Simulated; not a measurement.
# Mo(100) with 4 layers of random Mo-Cu, 2x2: scattering by chemical disorder

Wanted: resistance against the alloy's length, first Mo(100) with 4 layers of random Mo-Cu, 2x2.

Calculated with an electronic-structure code; plane-wave DFT, PBE, PAW files; ballistic transport by layer matching (Landauer), zero bias; PAW set soft_1.

## (1) Set-up

The cell holds 56 atoms: 52 Mo and 4 Cu. Its edges and angles: a = 6.294 Å, b = 6.294 Å, c = 22.029 Å, α = 90.0°, β = 90.0°, γ = 90.0°. It derives from Mo. Regions: lead, 40 atoms (40 Mo); scattering region, 16 atoms (4 Cu and 12 Mo). The structure is stacked along c, and the current runs across the ab planes.

## (2) With 4 alloy layers

In 4 layers a share of 0.25 of the sites is given to Cu at random. The layers about the cell's end stay perfect and serve as the lead. Disorder leaves little or no symmetry, which makes such runs dear. Energies from -0.05 to 0.05 eV in steps of 0.05 eV are too few for the program's thermal sum, so it prints no conductance; for a metal the transmission near the Fermi level serves, at a fraction of the cost.

File input.yaml:

```yaml
crystal:
  lattice:
    - [6.294, 0.0, 0.0]
    - [0.0, 6.294, 0.0]
    - [0.0, 0.0, 22.029]
  atoms:
    - { symbol: Mo, position: [0.0, 0.0, 0.0357142857] }
    - { symbol: Mo, position: [0.0, 0.5, 0.0357142857] }
    - { symbol: Mo, position: [0.5, 0.0, 0.0357142857] }
    - { symbol: Mo, position: [0.5, 0.5, 0.0357142857] }
    - { symbol: Mo, position: [0.25, 0.25, 0.1071428571] }
    - { symbol: Mo, position: [0.25, 0.75, 0.1071428571] }
    - { symbol: Mo, position: [0.75, 0.25, 0.1071428571] }
    - { symbol: Mo, position: [0.75, 0.75, 0.1071428571] }
    - { symbol: Mo, position: [0.0, 0.0, 0.1785714286] }
    - { symbol: Mo, position: [0.0, 0.5, 0.1785714286] }
    - { symbol: Mo, position: [0.5, 0.0, 0.1785714286] }
    - { symbol: Mo, position: [0.5, 0.5, 0.1785714286] }
    - { symbol: Mo, position: [0.25, 0.25, 0.25] }
    - { symbol: Mo, position: [0.25, 0.75, 0.25] }
    - { symbol: Mo, position: [0.75, 0.25, 0.25] }
    - { symbol: Mo, position: [0.75, 0.75, 0.25] }
    - { symbol: Mo, position: [0.0, 0.0, 0.3214285714] }
    - { symbol: Mo, position: [0.0, 0.5, 0.3214285714] }
    - { symbol: Mo, position: [0.5, 0.0, 0.3214285714] }
    - { symbol: Mo, position: [0.5, 0.5, 0.3214285714] }
    - { symbol: Cu, position: [0.25, 0.25, 0.3928571429] }
    - { symbol: Mo, position: [0.25, 0.75, 0.3928571429] }
    - { symbol: Mo, position: [0.75, 0.25, 0.3928571429] }
    - { symbol: Mo, position: [0.75, 0.75, 0.3928571429] }
    - { symbol: Mo, position: [0.0, 0.0, 0.4642857143] }
    - { symbol: Mo, position: [0.0, 0.5, 0.4642857143] }
    - { symbol: Cu, position: [0.5, 0.0, 0.4642857143] }
    - { symbol: Mo, position: [0.5, 0.5, 0.4642857143] }
    - { symbol: Mo, position: [0.25, 0.25, 0.5357142857] }
    - { symbol: Mo, position: [0.25, 0.75, 0.5357142857] }
    - { symbol: Mo, position: [0.75, 0.25, 0.5357142857] }
    - { symbol: Mo, position: [0.75, 0.75, 0.5357142857] }
    - { symbol: Cu, position: [0.0, 0.0, 0.6071428571] }
    - { symbol: Mo, position: [0.0, 0.5, 0.6071428571] }
    - { symbol: Mo, position: [0.5, 0.0, 0.6071428571] }
    - { symbol: Cu, position: [0.5, 0.5, 0.6071428571] }
    - { symbol: Mo, position: [0.25, 0.25, 0.6785714286] }
    - { symbol: Mo, position: [0.25, 0.75, 0.6785714286] }
    - { symbol: Mo, position: [0.75, 0.25, 0.6785714286] }
    - { symbol: Mo, position: [0.75, 0.75, 0.6785714286] }
    - { symbol: Mo, position: [0.0, 0.0, 0.75] }
    - { symbol: Mo, position: [0.0, 0.5, 0.75] }
    - { symbol: Mo, position: [0.5, 0.0, 0.75] }
    - { symbol: Mo, position: [0.5, 0.5, 0.75] }
    - { symbol: Mo, position: [0.25, 0.25, 0.8214285714] }
    - { symbol: Mo, position: [0.25, 0.75, 0.8214285714] }
    - { symbol: Mo, position: [0.75, 0.25, 0.8214285714] }
    - { symbol: Mo, position: [0.75, 0.75, 0.8214285714] }
    - { symbol: Mo, position: [0.0, 0.0, 0.8928571429] }
    - { symbol: Mo, position: [0.0, 0.5, 0.8928571429] }
    - { symbol: Mo, position: [0.5, 0.0, 0.8928571429] }
    - { symbol: Mo, position: [0.5, 0.5, 0.8928571429] }
    - { symbol: Mo, position: [0.25, 0.25, 0.9642857143] }
    - { symbol: Mo, position: [0.25, 0.75, 0.9642857143] }
    - { symbol: Mo, position: [0.75, 0.25, 0.9642857143] }
    - { symbol: Mo, position: [0.75, 0.75, 0.9642857143] }
kpoints:
  mp_grid: { grid: [4, 4, 1] }
hamiltonian:
  xc: pbe
  pseudopotentials: { kind: paw, paw: { folder: soft_1 } }
scf:
  occupations: { method: fermi_dirac, width: 0.1 }
output:
  transmission: { leads: [[0, 4]], kmesh: [8, 8], e_range: [-0.05, 0.05], de: 0.05 }
  write_potential: true
  write_density: true
  volumetric_format: npy
```

On the command line:

```console
$ dft run input.yaml --threads 4 --pin off --max-ram 15360MiB --backend cpu --events-out ev --progress --plain --runs-dir out
```

Numbers of over 12 decimals in the logs are rounded to 6 here.

The program printed:

```text
Engine: dft, x86_64-unknown-linux-gnu
Pseudopotentials: kind: paw
Pseudopotential: Mo, paw, valence charge 14, recommended cutoff 420 eV (normal), soft_1/Mo.paw
Pseudopotential: Cu, paw, valence charge 19, recommended cutoff 420 eV (normal), soft_1/Cu.paw
Functional definition: PBE
  parameter kappa = 0.804
  parameter beta = 0.066725
  exchange = pbe_x(kappa = kappa, mu = beta*pi^2/3)
  correlation = pbe_c(beta = beta)
Crystal: 56 atoms, lattice volume = 872.666 Å³
Basis set: ecut = 420 eV, 17109 PW (Γ)
Bands: 483, of which v1, the nominal top of the filled ones, is band 402 counted from 1 (401 counted from 0)
Symmetry: 2 space group operations
Space group: Cm (ITA 8), of the structure as read, at distance tolerance 9.6e-5 Å
k-points: 7 of 16 (time reversal used)
Non-local potential: Mo, projectors of the file, l = 0: 3, l = 1: 2, l = 2: 2, l = 3: 1
Non-local potential: Cu, projectors of the file, l = 0: 3, l = 1: 2, l = 2: 3, l = 3: 1
PAW form: soft (Blöchl's): semilocal exchange-correlation on the pseudo side does not see the compensation charge
PAW one-centre angular grid: Mo, 590 points (default); XC on 64 Gauss nodes
PAW one-centre angular grid: Cu, 590 points (default); XC on 64 Gauss nodes
Initial density: superposition of atomic densities (chi_scale 0.1, normalization cell, long waves 97 % of neutral atoms (reshape's long-wave potential 1.97 eV rms, cloud 2.86 Å wide))
Initial wavefunctions: pseudopotential atomic-orbital guess
Functional: x = pbe(κ = 0.804, μ = 0.219515), c = pbe(β = 0.066725)
SCF iter   1: F=—  HF=-284245.569269 eV  |F-HF|=—  |Δ(HF+E_count)|=         —  Δρ=1.08e-1  dr2=1.04e2  ethr=3.10e-3  ⟨swp⟩=4.9  Hψ=10109  notcnv=0
preconditioner: auto → Kerker (q_TF=auto, 2.691 Å⁻¹)  [metal: Δε(μ)=0.009 eV  Ē_g=4.686 eV  σ=0.100 eV  W_gap=0.02  n_scr=294 (ndim 8)  ℏωp=23.7 eV  f_vac=0.000  D(μ)=37.93/eV (n_scr^D=302)]
SCF iter   2: F=—  HF=-284220.051623 eV  |F-HF|=—  |Δ(HF+E_count)|=    2.55e1  Δρ=5.84e-2  dr2=3.10e1  ethr=3.10e-3  ⟨swp⟩=2.1  Hψ=6521  notcnv=0
SCF iter   3: F=—  HF=-284211.896085 eV  |F-HF|=—  |Δ(HF+E_count)|=    8.16e0  Δρ=3.53e-2  dr2=1.09e1  ethr=3.10e-3  ⟨swp⟩=2.6  Hψ=6336  notcnv=0
SCF iter   4: F=—  HF=-284211.128361 eV  |F-HF|=—  |Δ(HF+E_count)|=   7.68e-1  Δρ=6.07e-3  dr2=1.42e-1  ethr=1.35e-3  ⟨swp⟩=2.0  Hψ=5295  notcnv=0
SCF iter   5: F=—  HF=-284211.177215 eV  |F-HF|=—  |Δ(HF+E_count)|=   4.89e-2  Δρ=1.08e-3  dr2=8.12e-3  ethr=1.76e-5  ⟨swp⟩=2.3  Hψ=6181  notcnv=0
SCF iter   6: F=—  HF=-284211.176190 eV  |F-HF|=—  |Δ(HF+E_count)|=   1.02e-3  Δρ=7.33e-4  dr2=3.77e-3  ethr=1.01e-6  ⟨swp⟩=2.0  Hψ=6225  notcnv=0
SCF iter   7: F=—  HF=-284211.175631 eV  |F-HF|=—  |Δ(HF+E_count)|=   5.59e-4  Δρ=1.62e-4  dr2=1.94e-4  ethr=4.69e-7  ⟨swp⟩=2.0  Hψ=6155  notcnv=0
SCF iter   8: F=—  HF=-284211.175630 eV  |F-HF|=—  |Δ(HF+E_count)|=   9.10e-7  Δρ=7.98e-5  dr2=6.75e-5  ethr=2.41e-8  ⟨swp⟩=2.0  Hψ=6210  notcnv=0
SCF iter   9: F=—  HF=-284211.174748 eV  |F-HF|=—  |Δ(HF+E_count)|=   8.82e-4  Δρ=5.60e-5  dr2=4.54e-5  ethr=8.40e-9  ⟨swp⟩=2.0  Hψ=6009  notcnv=0
SCF iter  10: F=—  HF=-284211.174745 eV  |F-HF|=—  |Δ(HF+E_count)|=   3.49e-6  Δρ=1.40e-5  dr2=4.42e-6  ethr=5.65e-9  ⟨swp⟩=2.0  Hψ=3846  notcnv=0
SCF iter  11: F=-284211.174745 eV  HF=-284211.174745 eV  |F-HF|=1.98e-8  |Δ(HF+E_count)|=   1.90e-7  Δρ=2.30e-6  dr2=3.17e-8  ethr=1.24e-11  ⟨swp⟩=5.6  Hψ=9772  notcnv=0
SCF 1 converged in 11 iterations: F = -284211.174745 eV  dr2 = 3.17e-8
  greatest PAW one-centre occupation: 0.999 electrons in one spin orbital (limit 2), on the Cu atom at site 20 (counted from 0), in its partial waves of l = 0
transmission: 90 of 882 steps passed
transmission: 177 of 882 steps passed
[...]
transmission: 882 of 882 steps passed
SCF converged after 11 iterations
Free energy (F): -284211.174745 eV
Harris-Foulkes:  -284211.174745 eV  (|F-HF|=1.98e-8)
Internal energy: -284209.667293 eV  (E = F + TS)
E sigma→0 (E₀):  -284210.421019 eV
Entropy (-TS):   -1.507451 eV (-26.919 meV/atom)
Fermi energy:    20.407430 eV
--- Per-component energies (eV) ---
  E_band       = -4460.413152
  E_kinetic    = 22989.597994
  E_local      = -62361.960807  (includes V_loc(G=0)·N_el)
  E_nonlocal   = 11249.811726
  E_hartree    = 23345.954257
  E_xc         = -9439.534133
  E_vxc        = -11780.765989  (∫ρ·V_xc dr)
  E_paw        = -174261.269923  (= ΣΔE_a)
  E_vpaw       = -11249.001217  (= ΣTr[D̂ρ^β])
  E_aug_tail   = 0.006619  (compensation charges beyond the density's cutoff)
  E_ewald      = -95732.273026
  E_smearing   = -1.507451  (= −TS)
  E_closure    = 0.000000  (closes the sum)
  Σ components = -284211.174745   (vs F -284211.174745, Δ=0.00e0)
--- Band table (eV; the first three rows and the last of 7) ---
  k-point 0: bands = [... 398 lower, 20.3811, 20.4335, 20.4969, 20.5242, 20.5944, 20.6436, 20.6785, 20.7633, ... 77 higher]
  k-point 1: bands = [... 398 lower, 20.3696, 20.4118, 20.4436, 20.4665, 20.4957, 20.5209, 20.5418, 20.5598, ... 77 higher]
  k-point 2: bands = [... 398 lower, 20.2297, 20.2537, 20.3389, 20.3633, 20.3805, 20.4531, 20.5615, 20.5965, ... 77 higher]
  k-point 6: bands = [... 398 lower, 19.9056, 20.0477, 20.0656, 20.3276, 20.3701, 20.4771, 20.5581, 20.6235, ... 77 higher]
--- Transmission ---
  basis      : 349 plane waves across, 42 finite elements along
  points     : 21, standing for a mesh of 8 x 8
  energies   : 3 from -0.050000 to 0.050000 eV about the Fermi level, 0.050000 eV apart; the leads are filled to 0.000000 eV, and channels, transmission and decay are at 0.000000 eV
  crystal 0  : Mo4, at the sites [0, 4], period 1.5735 Å, over 15.73 Å; its Hamiltonian steps by up to 26.3 meV: too much for a lead, lay more layers or, if its atoms are ordered, name the step of that order
    offset         : up to 0.0000 Å between an atom of the period and one for which it stands
    channels       : 6.656250e0 a spin
    conductance    : none, the energies end too early or step too widely for 300 K: set another output.transmission.e_range or a lower de, or, where they end at an eighth of basis.ecutwfc, a higher one
    slowest decay  : 0.0492 /Å at (0.5000, 0.3750)
  junction   : crystal 0 to crystal 0, 0.70 to 21.15 Å
    transmission   : 2.789285e0 a spin
    conductance    : none, the energies end too early or step too widely for 300 K: set another output.transmission.e_range or a lower de, or, where they end at an eighth of basis.ecutwfc, a higher one
```

Elapsed: 4.8 min, on 4 threads of AMD EPYC 9R14 (Zen 4), shared host; peak memory 7.7 GiB; 18 min of CPU time.

Numbers from this step:

```yaml
free_energy: -284211.1747 eV
energy_at_zero_smearing: -284210.4210 eV
fermi_energy: 20.41 eV
cell_area: 39.61 Å²
transmission_per_spin_nearest_the_fermi_level: 2.789
open_channels_per_spin_nearest_the_fermi_level: 6.656
step_of_the_lead_s_potential: 26.3 meV
```

Per spin. Table of transmission, zone mean by energy, zero at the Fermi level:

| energy (eV) | transmission, zone mean |
| --- | --- |
| -0.0500 | 2.82 |
| 0.0000 | 2.79 |
| 0.0500 | 2.81 |

Per spin. Open channels, zone mean, lead against energy, zero at the Fermi level:

| energy (eV) | open channels, zone mean, lead |
| --- | --- |
| -0.0500 | 6.59 |
| 0.0000 | 6.66 |
| 0.0500 | 6.84 |

Transmission over k1 and k2. At 0.0000 eV from the Fermi level.

Ten even steps from '_' (0.00) to '@' (7.61):
```
______::--::____
..__..**@@**..__
..::**@@@@@@**::
__--@@@@@@@@@@--
..::**@@@@@@**::
..__..**@@**..__
______::--::____
____....__....__
```
Columns: k1 (b1) from -0.5 to 0.375; rows upwards: k2 (b2) from -0.5 to 0.375.

Open channels over k1 and k2. At 0.0000 eV from the Fermi level.

Ten even steps from '0' (0.0) to '9' (15.0):
```
00134310
21289821
23899983
24999994
23899983
21289821
00134310
00222220
```
Columns: k1 (b1) from -0.5 to 0.375; rows upwards: k2 (b2) from -0.5 to 0.375.

Over the solved energies the transmission per spin lies between 2.79 and 2.82, out of 6.70 channels of the lead on average (up to 6.84). The log calls the step of a lead's potential too much.

## (3) With 8 alloy layers

In 8 layers a share of 0.25 of the sites is given to Cu at random. A fresh draw is used; the growth of the resistance with length is what counts.

System of this step: Mo(100) with 8 layers of random Mo-Cu, 2x2. The cell holds 72 atoms: 64 Mo and 8 Cu. Its edges and angles: a = 6.294 Å, b = 6.294 Å, c = 28.323 Å, α = 90.0°, β = 90.0°, γ = 90.0°. It derives from Mo. Regions: lead, 40 atoms (40 Mo); scattering region, 32 atoms (24 Mo and 8 Cu). The structure is stacked along c, and the current runs across the ab planes.

File input.yaml:

```yaml
crystal:
  lattice:
    - [6.294, 0.0, 0.0]
    - [0.0, 6.294, 0.0]
    - [0.0, 0.0, 28.323]
  atoms:
    - { symbol: Mo, position: [0.0, 0.0, 0.0277777778] }
    - { symbol: Mo, position: [0.0, 0.5, 0.0277777778] }
    - { symbol: Mo, position: [0.5, 0.0, 0.0277777778] }
    - { symbol: Mo, position: [0.5, 0.5, 0.0277777778] }
    - { symbol: Mo, position: [0.25, 0.25, 0.0833333333] }
    - { symbol: Mo, position: [0.25, 0.75, 0.0833333333] }
    - { symbol: Mo, position: [0.75, 0.25, 0.0833333333] }
    - { symbol: Mo, position: [0.75, 0.75, 0.0833333333] }
    - { symbol: Mo, position: [0.0, 0.0, 0.1388888889] }
    - { symbol: Mo, position: [0.0, 0.5, 0.1388888889] }
    - { symbol: Mo, position: [0.5, 0.0, 0.1388888889] }
    - { symbol: Mo, position: [0.5, 0.5, 0.1388888889] }
    - { symbol: Mo, position: [0.25, 0.25, 0.1944444444] }
    - { symbol: Mo, position: [0.25, 0.75, 0.1944444444] }
    - { symbol: Mo, position: [0.75, 0.25, 0.1944444444] }
    - { symbol: Mo, position: [0.75, 0.75, 0.1944444444] }
    - { symbol: Mo, position: [0.0, 0.0, 0.25] }
    - { symbol: Mo, position: [0.0, 0.5, 0.25] }
    - { symbol: Mo, position: [0.5, 0.0, 0.25] }
    - { symbol: Mo, position: [0.5, 0.5, 0.25] }
    - { symbol: Mo, position: [0.25, 0.25, 0.3055555556] }
    - { symbol: Mo, position: [0.25, 0.75, 0.3055555556] }
    - { symbol: Mo, position: [0.75, 0.25, 0.3055555556] }
    - { symbol: Mo, position: [0.75, 0.75, 0.3055555556] }
    - { symbol: Mo, position: [0.0, 0.0, 0.3611111111] }
    - { symbol: Mo, position: [0.0, 0.5, 0.3611111111] }
    - { symbol: Mo, position: [0.5, 0.0, 0.3611111111] }
    - { symbol: Mo, position: [0.5, 0.5, 0.3611111111] }
    - { symbol: Mo, position: [0.25, 0.25, 0.4166666667] }
    - { symbol: Cu, position: [0.25, 0.75, 0.4166666667] }
    - { symbol: Mo, position: [0.75, 0.25, 0.4166666667] }
    - { symbol: Mo, position: [0.75, 0.75, 0.4166666667] }
    - { symbol: Cu, position: [0.0, 0.0, 0.4722222222] }
    - { symbol: Mo, position: [0.0, 0.5, 0.4722222222] }
    - { symbol: Mo, position: [0.5, 0.0, 0.4722222222] }
    - { symbol: Cu, position: [0.5, 0.5, 0.4722222222] }
    - { symbol: Cu, position: [0.25, 0.25, 0.5277777778] }
    - { symbol: Mo, position: [0.25, 0.75, 0.5277777778] }
    - { symbol: Mo, position: [0.75, 0.25, 0.5277777778] }
    - { symbol: Mo, position: [0.75, 0.75, 0.5277777778] }
    - { symbol: Mo, position: [0.0, 0.0, 0.5833333333] }
    - { symbol: Mo, position: [0.0, 0.5, 0.5833333333] }
    - { symbol: Mo, position: [0.5, 0.0, 0.5833333333] }
    - { symbol: Mo, position: [0.5, 0.5, 0.5833333333] }
    - { symbol: Mo, position: [0.25, 0.25, 0.6388888889] }
    - { symbol: Cu, position: [0.25, 0.75, 0.6388888889] }
    - { symbol: Mo, position: [0.75, 0.25, 0.6388888889] }
    - { symbol: Mo, position: [0.75, 0.75, 0.6388888889] }
    - { symbol: Cu, position: [0.0, 0.0, 0.6944444444] }
    - { symbol: Mo, position: [0.0, 0.5, 0.6944444444] }
    - { symbol: Cu, position: [0.5, 0.0, 0.6944444444] }
    - { symbol: Cu, position: [0.5, 0.5, 0.6944444444] }
    - { symbol: Mo, position: [0.25, 0.25, 0.75] }
    - { symbol: Mo, position: [0.25, 0.75, 0.75] }
    - { symbol: Mo, position: [0.75, 0.25, 0.75] }
    - { symbol: Mo, position: [0.75, 0.75, 0.75] }
    - { symbol: Mo, position: [0.0, 0.0, 0.8055555556] }
    - { symbol: Mo, position: [0.0, 0.5, 0.8055555556] }
    - { symbol: Mo, position: [0.5, 0.0, 0.8055555556] }
    - { symbol: Mo, position: [0.5, 0.5, 0.8055555556] }
    - { symbol: Mo, position: [0.25, 0.25, 0.8611111111] }
    - { symbol: Mo, position: [0.25, 0.75, 0.8611111111] }
    - { symbol: Mo, position: [0.75, 0.25, 0.8611111111] }
    - { symbol: Mo, position: [0.75, 0.75, 0.8611111111] }
    - { symbol: Mo, position: [0.0, 0.0, 0.9166666667] }
    - { symbol: Mo, position: [0.0, 0.5, 0.9166666667] }
    - { symbol: Mo, position: [0.5, 0.0, 0.9166666667] }
    - { symbol: Mo, position: [0.5, 0.5, 0.9166666667] }
    - { symbol: Mo, position: [0.25, 0.25, 0.9722222222] }
    - { symbol: Mo, position: [0.25, 0.75, 0.9722222222] }
    - { symbol: Mo, position: [0.75, 0.25, 0.9722222222] }
    - { symbol: Mo, position: [0.75, 0.75, 0.9722222222] }
kpoints:
  mp_grid: { grid: [4, 4, 1] }
hamiltonian:
  xc: pbe
  pseudopotentials: { kind: paw, paw: { folder: soft_1 } }
scf:
  occupations: { method: fermi_dirac, width: 0.1 }
output:
  transmission: { leads: [[0, 4]], kmesh: [8, 8], e_range: [-0.05, 0.05], de: 0.05 }
  write_potential: true
  write_density: true
  volumetric_format: npy
```

The program printed:

```text
[...]
Crystal: 72 atoms, lattice volume = 1122.000 Å³
Basis set: ecut = 420 eV, 21955 PW (Γ)
Bands: 629, of which v1, the nominal top of the filled ones, is band 524 counted from 1 (523 counted from 0)
Symmetry: 1 space group operations
[...]
k-points: 10 of 16 (time reversal used)
[...]
SCF iter   1: F=—  HF=-370226.625689 eV  |F-HF|=—  |Δ(HF+E_count)|=         —  Δρ=1.11e-1  dr2=2.11e2  ethr=3.10e-3  ⟨swp⟩=5.0  Hψ=18671  notcnv=0
[...]
SCF iter  13: F=-370181.695716 eV  HF=-370181.695716 eV  |F-HF|=1.48e-8  |Δ(HF+E_count)|=   5.25e-8  Δρ=8.63e-7  dr2=1.84e-8  ethr=9.54e-12  ⟨swp⟩=7.5  Hψ=16758  notcnv=0
SCF 1 converged in 13 iterations: F = -370181.695716 eV  dr2 = 1.84e-8
[...]
transmission: 192 of 1904 steps passed
transmission: 381 of 1904 steps passed
[...]
transmission: 1904 of 1904 steps passed
SCF converged after 13 iterations
Free energy (F): -370181.695716 eV
[...]
Internal energy: -370179.859035 eV  (E = F + TS)
E sigma→0 (E₀):  -370180.777376 eV
Entropy (-TS):   -1.836681 eV (-25.509 meV/atom)
Fermi energy:    20.015838 eV
[...]
--- Band table (eV; the first three rows and the last of 10) ---
  k-point 0: bands = [... 520 lower, 19.9923, 20.0145, 20.0849, 20.1194, 20.1619, 20.2082, 20.2257, 20.2600, ... 101 higher]
  k-point 1: bands = [... 520 lower, 19.9870, 19.9935, 20.0362, 20.0458, 20.0915, 20.1103, 20.1215, 20.1527, ... 101 higher]
  k-point 2: bands = [... 520 lower, 19.8210, 19.8968, 19.9730, 20.0110, 20.0911, 20.1740, 20.2011, 20.2290, ... 101 higher]
  k-point 9: bands = [... 520 lower, 19.7122, 19.7278, 19.7880, 19.8089, 19.9886, 20.1200, 20.1711, 20.1889, ... 101 higher]
--- Transmission ---
  basis      : 349 plane waves across, 56 finite elements along
  points     : 34, standing for a mesh of 8 x 8
[...]
channels       : 6.593750e0 a spin
[...]
slowest decay  : 0.0466 /Å at (0.5000, 0.3750)
  junction   : crystal 0 to crystal 0, 2.27 to 29.02 Å
    transmission   : 2.009434e0 a spin
[...]
```

It took 11 min on 4 threads; peak memory 8.2 GiB; 42 min of CPU time.

Numbers from this step:

```yaml
free_energy: -370181.6957 eV
energy_at_zero_smearing: -370180.7774 eV
fermi_energy: 20.02 eV
transmission_per_spin_nearest_the_fermi_level: 2.009
open_channels_per_spin_nearest_the_fermi_level: 6.594
step_of_the_lead_s_potential: 12 meV
```

Per spin. The transmission, zone mean by energy, zero at the Fermi level:

| energy (eV) | transmission, zone mean |
| --- | --- |
| -0.0500 | 2.03 |
| 0.0000 | 2.01 |
| 0.0500 | 2.03 |

Over the solved energies the transmission per spin lies between 2.01 and 2.03, out of 6.68 channels of the lead on average (up to 6.84).

(Part 1 of 2 ends here.)

[Logs are printed without paths, hosts, clocks, repeated set-up lines and the standing remarks that a program may print on its own settings, such as how far it seeks lower states.]

[Hosts, paths, dates, database ids (printed as entryN), source tags and the programs' standing remarks are cut or masked in the printed files.]
